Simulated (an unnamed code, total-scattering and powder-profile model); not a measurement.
**The PDF of Li2CoCl2F2**

Space group Cmmm (no. 65), a = 6.3228 Å, b = 9.7839 Å, c = 3.1469 Å.

| site | atom | x | y | z |
| --- | --- | --- | --- | --- |
| 2a | Co | 0 | 0 | 0 |
| 4h | Cl | 0.2646 | 0 | 1/2 |
| 4i | F | 1/2 | 0.2832 | 0 |
| 4f | Li | 1/4 | 1/4 | 1/2 |

A made-up structure: cell and coordinates come from a PBEsol relaxation of a made-up starting structure.

Simulated PDF in the usual small-box form: Gaussian pair peaks weighted by bi bj/⟨b⟩² (atomic numbers for X-rays), the baseline −4πρ₀r, resolution damping and a Fourier cut at Qmax. Settings: X-ray weights (bi = Z), Uiso Co 0.011, Cl 0.0132, F 0.0143, Li 0.0198 Å², Qmax 30 Å⁻¹, Qdamp 0.045 Å⁻¹, Qbroad 0 Å⁻¹, δ₂ 2.5 Å², r up to 10.0 Å.

Q: Where are the maxima of G(r), and which pairs make the first ones?

| maximum (Å) | G (Å⁻²) | heaviest pairs near it |
| --- | --- | --- |
| 2.28 | 4.6 | Co–Cl 2.297 Å, 4 per Co on average; Co–F 2.121 Å, 2 per Co on average |
| 3.16 | 3.3 | Cl–F 3.127 Å, 4 per Cl on average; Co–Co 3.147 Å, 2 per Co on average; Cl–Cl 3.147 Å, 2 per Cl on average |

Weights bi bj/⟨b⟩² an atom pair: Co–Co 4.94, Co–Cl 3.11, Co–F 1.65, Co–Li 0.55, Cl–Cl 1.96, Cl–F 1.04, Cl–Li 0.35, F–F 0.55, F–Li 0.18, Li–Li 0.06.

Further pairs under 3.3 Å, not among the heaviest above: F–Li 2.254 Å, 4 per F; Cl–Li 2.448 Å, 2 per Cl; Cl–Cl 2.977 Å, 1 per Cl; F–F 3.147 Å, 2 per F; Li–Li 3.147 Å, 2 per Li.

Maxima of clear prominence from the shortest distance on, r in Å (G in Å⁻²): 2.28 (4.6), 3.16 (3.3), 5.33 (3.7), 6.65 (2.9), 7.02 (3.8), 8.43 (3.3), 9.35 (1.4).

The run (unnamed code, cell relaxation, PBEsol, spin-polarised, Li2CoCl2F2, 7 atoms, k-mesh 5×5×8, cutoff 420 eV) took 74 s on 4 threads of Arm Neoverse V1, shared host.

[A formula made up here can match a known compound.]
